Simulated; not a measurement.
# Ag(100) / 5 layers LiH / Ag(100): current against voltage, part 2 of 2

How does Ag(100) / 5 layers LiH / Ag(100) conduct as the bias rises, and where does the voltage fall?

unnamed code; plane-wave DFT, PBE+D3(BJ), PAW files; relaxation of a short slab with its lowest layers held; PAW set soft_1 (the session's first sound run).

So far. Step 2 (Relaxation of a short slab): One spacing between layers goes from 2.90 Å at the start to 1.92 Å. The largest force component on a free atom ends at 0.0051 eV/Å, under the tolerance of 0.03, after 17 steps.

### 3. Under bias

Bulk layers are now laid under and over the relaxed middle, so that the leads repeat exactly. The density is solved on a 7×7 mesh with one point along the slab's normal, since vacuum closes the cell; the transmission takes a finer 18×18 mesh, because tunnelling weighs small parts of the zone. The current is taken at 300 K, and the energy step of 0.036 eV resolves that Fermi function; the density is filled with the wider smearing of 0.1 eV, which the coarser mesh needs. The outer part of each lead acts as a reservoir.

This step: plane-wave DFT, PBE, PAW files; density and current solved under bias between two reservoirs (Landauer), middle relaxed in a short slab, bulk layers laid on; PAW set soft_1.

System of this step: Ag(100) / 5 layers LiH / Ag(100). The cell holds 35 atoms: 25 Ag, 5 H and 5 Li. Cell: a = 2.889 Å, b = 2.889 Å, c = 72.570 Å, α = 90.0°, β = 90.0°, γ = 90.0°. It derives from LiH and Ag. Regions: left lead, 13 atoms (13 Ag); barrier, 10 atoms (5 H and 5 Li); right lead, 12 atoms (12 Ag). Vacuum lies along c.

input.yaml

```yaml
crystal:
  lattice:
    - [2.8893797293, 0.0, 0.0]
    - [0.0, 2.8893797293, 0.0]
    - [0.0, 0.0, 72.5703164132]
  atoms:
    - { symbol: Ag, position: [0.0, 0.0, 0.0964581711] }
    - { symbol: Ag, position: [0.5, 0.5, 0.1246115553] }
    - { symbol: Ag, position: [0.0, 0.0, 0.1527649396] }
    - { symbol: Ag, position: [0.5, 0.5, 0.1809183238] }
    - { symbol: Ag, position: [0.0, 0.0, 0.209071708] }
    - { symbol: Ag, position: [0.5, 0.5, 0.2372250922] }
    - { symbol: Ag, position: [0.0, 0.0, 0.2653784764] }
    - { symbol: Ag, position: [0.5, 0.5, 0.2935318606] }
    - { symbol: Ag, position: [0.0, 0.0, 0.3216852448] }
    - { symbol: Ag, position: [0.5, 0.5, 0.349838629] }
    - { symbol: Ag, position: [0.0, 0.0, 0.3779920132] }
    - { symbol: Ag, position: [0.5, 0.5, 0.4063733832] }
    - { symbol: Ag, position: [0.0, 0.0, 0.4344094812] }
    - { symbol: H, position: [0.0, 0.0, 0.4613998133] }
    - { symbol: Li, position: [0.5, 0.5, 0.4609117188] }
    - { symbol: H, position: [0.5, 0.5, 0.4876058745] }
    - { symbol: Li, position: [0.0, 0.0, 0.4878703695] }
    - { symbol: H, position: [0.0, 0.0, 0.5141809358] }
    - { symbol: Li, position: [0.5, 0.5, 0.5141683741] }
    - { symbol: H, position: [0.5, 0.5, 0.5407531337] }
    - { symbol: Li, position: [0.0, 0.0, 0.5404708577] }
    - { symbol: H, position: [0.0, 0.0, 0.5669415832] }
    - { symbol: Li, position: [0.5, 0.5, 0.5674430959] }
    - { symbol: Ag, position: [0.0, 0.0, 0.5939717902] }
    - { symbol: Ag, position: [0.5, 0.5, 0.6220079868] }
    - { symbol: Ag, position: [0.0, 0.0, 0.650161371] }
    - { symbol: Ag, position: [0.5, 0.5, 0.6783147552] }
    - { symbol: Ag, position: [0.0, 0.0, 0.7064681394] }
    - { symbol: Ag, position: [0.5, 0.5, 0.7346215236] }
    - { symbol: Ag, position: [0.0, 0.0, 0.7627749078] }
    - { symbol: Ag, position: [0.5, 0.5, 0.790928292] }
    - { symbol: Ag, position: [0.0, 0.0, 0.8190816762] }
    - { symbol: Ag, position: [0.5, 0.5, 0.8472350604] }
    - { symbol: Ag, position: [0.0, 0.0, 0.8753884447] }
    - { symbol: Ag, position: [0.5, 0.5, 0.9035418289] }
kpoints:
  mp_grid: { grid: [7, 7, 1] }
hamiltonian:
  xc: pbe
  pseudopotentials: { kind: paw, paw: { folder: soft_1 } }
scf:
  occupations: { method: fermi_dirac, width: 0.1 }
  max_iter: 80
output:
  current_voltage:
    leads: [[4, 6], [29, 31]]
    bias: [0.25, 0.5, 1.0]
    kmesh: [18, 18]
    de: 0.036
    electrode_ends: [12, 23]
  write_potential: true
  write_density: true
  volumetric_format: npy
  elf: true
```

Launch:

```console
> dft run input.yaml --threads 4 --pin off --max-ram 15360MiB --backend cpu --events-out ev --progress --plain --runs-dir out
```

Numbers of over 12 decimals in the logs are rounded to 6 here.

The program printed:

```text
[...]
Crystal: 35 atoms, lattice volume = 605.854 Å³
Basis set: ecut = 420 eV, 11767 PW (Γ)
Bands: 297, of which v1, the nominal top of the filled ones, is band 248 counted from 1 (247 counted from 0)
Symmetry: 8 space group operations
[...]
k-points: 10 of 49
[...]
SCF iter   1: F=—  HF=-190885.748335 eV  |F-HF|=—  |Δ(HF+E_count)|=         —  Δρ=7.60e-2  dr2=1.39e3  ethr=3.10e-3  ⟨swp⟩=6.6  Hψ=10783  notcnv=0  defer=138
[...]
SCF iter  14: F=-190871.169657 eV  HF=-190871.169657 eV  |F-HF|=1.37e-9  |Δ(HF+E_count)|=   4.66e-9  Δρ=8.34e-7  dr2=3.83e-9  ethr=9.42e-12  ⟨swp⟩=1.8  Hψ=8647  notcnv=0
SCF 1 converged in 14 iterations: F = -190871.169657 eV  dr2 = 3.83e-9
[...]
bias +0 V, iteration  1: dr2 4.39e-2 eV, mean Fermi level 11.8844 eV
bias +0 V, iteration  2: dr2 8.31e-3 eV, mean Fermi level 11.8808 eV
bias +0 V, iteration  3: dr2 1.34e-4 eV, mean Fermi level 11.8831 eV
bias +0 V, iteration  4: dr2 1.64e-5 eV, mean Fermi level 11.8837 eV
bias +0 V, iteration  5: dr2 1.21e-6 eV, mean Fermi level 11.8840 eV
bias +0 V, iteration  6: dr2 1.48e-7 eV, mean Fermi level 11.8842 eV
bias +0 V, iteration  7: dr2 2.07e-8 eV, mean Fermi level 11.8843 eV
bias +0.25 V, iteration  1: dr2 1.04e1 eV, mean Fermi level 11.8781 eV
bias +0.25 V, iteration  2: dr2 8.77e-1 eV, mean Fermi level 11.8797 eV
bias +0.25 V, iteration  3: dr2 1.26e-2 eV, mean Fermi level 11.8807 eV
bias +0.25 V, iteration  4: dr2 2.24e-4 eV, mean Fermi level 11.8805 eV
bias +0.25 V, iteration  5: dr2 1.08e-5 eV, mean Fermi level 11.8805 eV
bias +0.25 V, iteration  6: dr2 8.63e-7 eV, mean Fermi level 11.8805 eV
bias +0.25 V, iteration  7: dr2 9.57e-8 eV, mean Fermi level 11.8805 eV
bias +0.5 V, iteration  1: dr2 3.80e-6 eV, mean Fermi level 11.8767 eV
bias +0.5 V, iteration  2: dr2 5.54e-7 eV, mean Fermi level 11.8765 eV
bias +0.5 V, iteration  3: dr2 1.12e-7 eV, mean Fermi level 11.8765 eV
bias +0.5 V, iteration  4: dr2 5.05e-9 eV, mean Fermi level 11.8765 eV
bias +1 V, iteration  1: dr2 1.38e-4 eV, mean Fermi level 11.8687 eV
bias +1 V, iteration  2: dr2 3.96e-5 eV, mean Fermi level 11.8688 eV
bias +1 V, iteration  3: dr2 1.98e-6 eV, mean Fermi level 11.8689 eV
bias +1 V, iteration  4: dr2 1.62e-7 eV, mean Fermi level 11.8689 eV
bias +1 V, iteration  5: dr2 1.80e-8 eV, mean Fermi level 11.8690 eV
transmission: 238 of 2310 steps passed
transmission: 462 of 2310 steps passed
[...]
transmission: 2310 of 2310 steps passed
WARN: The output density's exchange-correlation potential varies sharply where the density is thin. Do not read a vacuum level from v_tot or v_xc, or from such a field of the output density. On a cell that repeats whose density bears no net charge and no dipole along the vacuum's axis use v_es (v_loc + v_h of the components); under efield.dipole_correction with no amplitude use v_es + v_field, which holds any externa [...]
SCF converged after 14 iterations
Free energy (F): -190871.169657 eV
[...]
Internal energy: -190870.999823 eV  (E = F + TS)
E sigma→0 (E₀):  -190871.084740 eV
Entropy (-TS):   -0.169834 eV (-4.852 meV/atom)
Fermi energy:    11.879309 eV
[...]
--- Band table (eV; the first three rows and the last of 10) ---
  k-point 0: bands = [... 244 lower, 8.9700, 8.9817, 9.0520, 9.0520, 9.0620, 9.0620, 9.4595, 9.7485, ... 45 higher]
  k-point 1: bands = [... 244 lower, 8.9710, 9.0256, 9.0385, 9.1078, 9.4564, 9.7457, 10.2315, 10.5205, ... 45 higher]
  k-point 2: bands = [... 244 lower, 8.9629, 9.2610, 9.6018, 9.9817, 10.4373, 10.8109, 11.3815, 11.7227, ... 45 higher]
  k-point 9: bands = [... 244 lower, 13.7440, 13.8825, 13.9694, 14.1080, 14.2227, 14.2482, 14.4645, 14.4849, ... 45 higher]
--- Current–voltage curve ---
  leads      : [4, 6] from 7.00 to 31.53 and [29, 31] from 43.10 to 65.57 Å, reservoirs outside 22.61 and 51.27
  electrodes : end at 31.53 and 43.10 Å
  density    : 325 bands, filled at a thermal energy of 1.000e-1 eV; current at 300 K
  bias (V)   current (A)   every other point   every other energy   edges, levels   drop (V)   electrons moved   misfit (meV)   iterations
        +0      0.0000e0            0.0000e0             0.0000e0        0.0000e0     +0.000            0.00e0          111.4   7
     +0.25     3.8416e-7           3.8449e-7            3.8417e-7      1.4621e-13     +0.245           1.90e-3          111.2   7
      +0.5     7.7361e-7           7.7425e-7            7.7362e-7      3.1150e-13     +0.490           3.81e-3          111.0   4
        +1     1.5888e-6           1.5896e-6            1.5888e-6      8.1356e-13     +0.980           7.61e-3          110.6   5
  At 0 V the conductance is 1.5326e-6 S, 1.8357e13 S/m².
```

It took 15 min on 4 threads of Intel Xeon Platinum 8259CL at 2.50GHz (Skylake/Cascade Lake), shared host; peak memory 4.9 GiB; 55 min of CPU time.

Reading the cycles: dr2 is the Hartree energy of the density residual (eV), the measure of convergence; HF is the Harris–Foulkes estimate of the energy, which meets the free energy F at convergence.

Numbers from this step:

| Item | Value |
| --- | --- |
| free energy | -190871.1697 eV |
| energy at zero smearing | -190871.0847 eV |
| Fermi energy | 11.88 eV |
| conductance at 0 V | 1.84e13 S/m² |
| conductance at 0 V per cell | 0.01978 G₀ |
| current at 0.25 V | 3.84e-7 A |
| voltage drop at 0.25 V | 0.2452 V |
| current at 0.5 V | 7.74e-7 A |
| voltage drop at 0.5 V | 0.4903 V |
| current at 1 V | 1.59e-6 A |
| voltage drop at 1 V | 0.9801 V |
| cell area | 8.349 Å² |
| I/V at the lowest positive bias, per cell | 0.01983 G₀ |

Cell area 8.349 Å². The current through one cell, I by bias:

```
bias (V)  current through one cell, I (μA)
   0.000                                 0
   0.250                             0.384
   0.500                             0.774
   1.000                              1.59
```

Curves for up to five of the biases; the window between the two Fermi levels is ±V/2. Table of transmission per spin, zone mean by energy, zero at the mean Fermi level; read off at these points:

```
energy (eV)     0 V  0.25 V   0.5 V     1 V
     -0.792       -       -       -  0.0167
     -0.684       -       -       -  0.0167
     -0.576       -       -       -  0.0169
     -0.468       -       -  0.0171  0.0172
     -0.324       -  0.0177  0.0177  0.0177
     -0.216  0.0182  0.0182  0.0182  0.0183
     -0.108  0.0189  0.0189  0.0189  0.0190
      0.000  0.0198  0.0198  0.0198  0.0198
      0.108  0.0208  0.0208  0.0208  0.0209
      0.216  0.0220  0.0220  0.0221  0.0221
      0.324       -  0.0235  0.0235  0.0236
      0.468       -       -  0.0259  0.0260
      0.576       -       -       -  0.0281
      0.684       -       -       -  0.0308
      0.792       -       -       -  0.0339
```

The open channels of the leads at 0 V, zone mean by energy, zero at the Fermi level:

```
energy (eV)  channels left  channels right
     -0.288          0.892           0.904
     -0.252          0.904           0.904
     -0.216          0.904           0.904
     -0.180          0.904           0.904
     -0.144          0.904           0.904
     -0.108          0.904           0.904
     -0.072          0.904           0.904
     -0.036          0.904           0.904
      0.000          0.929           0.929
      0.036          0.929           0.929
      0.072          0.929           0.954
      0.108          0.954           0.954
      0.144          0.954           0.954
      0.180          0.954           0.954
      0.216          0.954           0.954
      0.252          0.929           0.929
      0.288          0.941           0.941
```

The Hartree potential energy less that at 0 V, planar mean by z:

```
z (Å)  0.25 V (eV)  0.5 V (eV)  1 V (eV)
  2.5       0.0541       0.109     0.216
  5.0        0.108       0.216     0.431
  7.5        0.120       0.240     0.481
 10.0        0.120       0.241     0.481
 12.5        0.120       0.240     0.479
 15.0        0.120       0.240     0.480
 17.5        0.119       0.238     0.476
 20.0        0.118       0.237     0.473
 22.5        0.119       0.238     0.477
 25.0        0.119       0.238     0.476
 27.5        0.119       0.238     0.476
 30.0        0.117       0.233     0.466
 32.5        0.111       0.222     0.446
 35.0       0.0585       0.118     0.238
 37.5     -0.00659     -0.0125   -0.0208
 40.0      -0.0764      -0.152    -0.300
 42.5       -0.124      -0.247    -0.493
 45.0       -0.125      -0.251    -0.501
 47.5       -0.127      -0.253    -0.506
 50.0       -0.126      -0.252    -0.503
 52.5       -0.125      -0.251    -0.501
 55.0       -0.126      -0.252    -0.503
 57.5       -0.127      -0.254    -0.508
 60.0       -0.128      -0.256    -0.513
 62.5       -0.128      -0.256    -0.512
 65.0       -0.128      -0.256    -0.510
 67.5       -0.115      -0.231    -0.466
 70.0      -0.0606      -0.121    -0.249
 72.5     -0.00400    -0.00731   -0.0192
```

ELF in the ca plane at fractional y = 0.000, with atoms of Ag and H and Li within 0.2 Å of it. It is the smooth field of the valence electrons, not physical close to the nuclei.

Values in units of 1e-1, 5 rows by 16 columns, each cell a mean:
```
1.8 1.7 4.0 5.1 1.8 1.7 3.6 5.4 4.8 9.7 2.7 3.1 8.6 9.1 2.9 2.6
1.8 1.7 2.2 2.5 1.8 1.7 2.1 2.7 2.9 5.2 0.9 0.5 4.6 4.9 0.6 0.8
1.8 1.8 1.8 1.8 1.9 1.7 1.9 1.9 1.7 1.4 1.0 1.0 1.4 1.4 0.9 1.0
1.8 1.7 2.7 3.3 1.7 1.7 2.5 3.5 3.7 7.5 1.0 0.5 6.6 7.1 0.6 0.8
1.8 1.6 4.4 5.9 1.9 1.7 4.0 6.2 5.0 9.9 3.8 4.6 8.9 9.3 4.3 3.8
```
Columns run along c (16.0 Å, from fractional 0.34 to 0.56 of the cell), rows up along a (2.9 Å). Atoms in or near the plane, at fractional coordinates: Ag at (0.38, 0.00), Ag at (0.43, 0.00), H at (0.46, 0.00), Li at (0.49, 0.00), H at (0.51, 0.00), Li at (0.54, 0.00).

Electrostatic potential energy in the ca plane at fractional y = 0.000, with atoms of Ag and H and Li within 0.2 Å of it. With pseudopotentials it is smooth inside the atoms' cores, unlike the true potential.

Ten even steps from '0' (-18 eV) to '9' (14 eV), each cell a mean:
```
88500389626972016883386124128999982141179999
99855789989987568998898410159999995101489999
99988899999998889999999865689999998656899999
99999999999999999999999998999999999999999999
99999999999999999999999987899999999878999999
99877899999998778999998632379999997323699999
98621589868984137986787201038999983010289999
88400278404871005871176037218999971273069999
```
Columns run along c (16.0 Å, from fractional 0.47 to 0.69 of the cell; values clipped at the 3rd and 97th percentile), rows up along a (2.9 Å). Atoms in or near the plane, at fractional coordinates: Li at (0.49, 0.00), H at (0.51, 0.00), Li at (0.54, 0.00), H at (0.57, 0.00), Ag at (0.59, 0.00), Ag at (0.65, 0.00).

Valence density in the ca plane at fractional y = 0.000, with atoms of Ag and H and Li within 0.2 Å of it. It is the smooth field of the valence electrons, not physical close to the nuclei.

Ten steps, logarithmic in the rise over the least value, from '0' (0 e/Å³) to '9' (20 e/Å³), each cell a mean:
```
10000158986200001479963233210465012331026630
10000135663100001256642111100021001110001100
10110112321101100123321000000000000000000000
01111001111001110011110000000000000000000000
01111011211001110112210000000000000000000000
10000124542100001135531111000000000110000000
10000147875200001368862122100243001221014410
20000258996200001489973234210576112432037740
```
Columns run along c (16.0 Å, from fractional 0.34 to 0.56 of the cell), rows up along a (2.9 Å). Atoms in or near the plane, at fractional coordinates: Ag at (0.38, 0.00), Ag at (0.43, 0.00), H at (0.46, 0.00), Li at (0.49, 0.00), H at (0.51, 0.00), Li at (0.54, 0.00).

The biased cycles converged, and the potential of a lead differs from one period to the next by at most 111 meV, more than the few hundredths of an eV wanted.

By hand: at 1 V the transmission averages 0.0204 per spin between −V/2 and V/2, so I ≈ G0 T V = 7.748×10⁻⁵ S × 0.0204 × 1 V = 1.6e-6 A, against 1.6e-6 A from the program's sum.

### 4. Differences of the sweep

This step: plane-wave DFT, PBE, PAW files; density and current solved under bias between two reservoirs (Landauer), differences of the sweep; PAW set soft_1.

The dI/dV by differences by bias:

```
bias (V)  dI/dV by differences (G0 a cell)
   0.125                            0.0198
   0.375                            0.0201
   0.750                            0.0210
```

### 5. Summary of results

```
conductance at 0 V        : 1.8e13 S/m²
current density at 0.25 V : 4.60e12 A/m²
current density at 0.5 V  : 9.27e12 A/m²
current density at 1 V    : 1.90e13 A/m²
voltage drop at 1 V       : 0.980 V
```

In words: The junction passes 1.9e13 A/m² at 1 V and has a conductance of 1.8e13 S/m² at 0 V. With 0.020 G0 per surface cell the junction is in the tunnelling regime. 98.0 % of the bias falls between the cuts in the two leads at 1 V, the rest at the reservoirs. I/V changes by a factor of 1.0 from 0.25 to 1 V: the curve is close to ohmic. The leads' potential fails to repeat by up to 111 meV, more than the few hundredths of an eV wanted. On every other k-point the current differs by up to 0.086 % (at 0.25 V), a sign, though no proof, that the mesh serves. A semilocal functional makes the barrier's gap too small, which is expected to leave the current too high. The LiH is strained by 0.078 % in plane.

[Logs are printed without paths, hosts, clocks, repeated set-up lines and the standing remarks that a program may print on its own settings, such as how far it seeks lower states.]

[Hosts, paths, dates, database ids (printed as entryN), source tags and the programs' standing remarks are cut or masked in the printed files.]
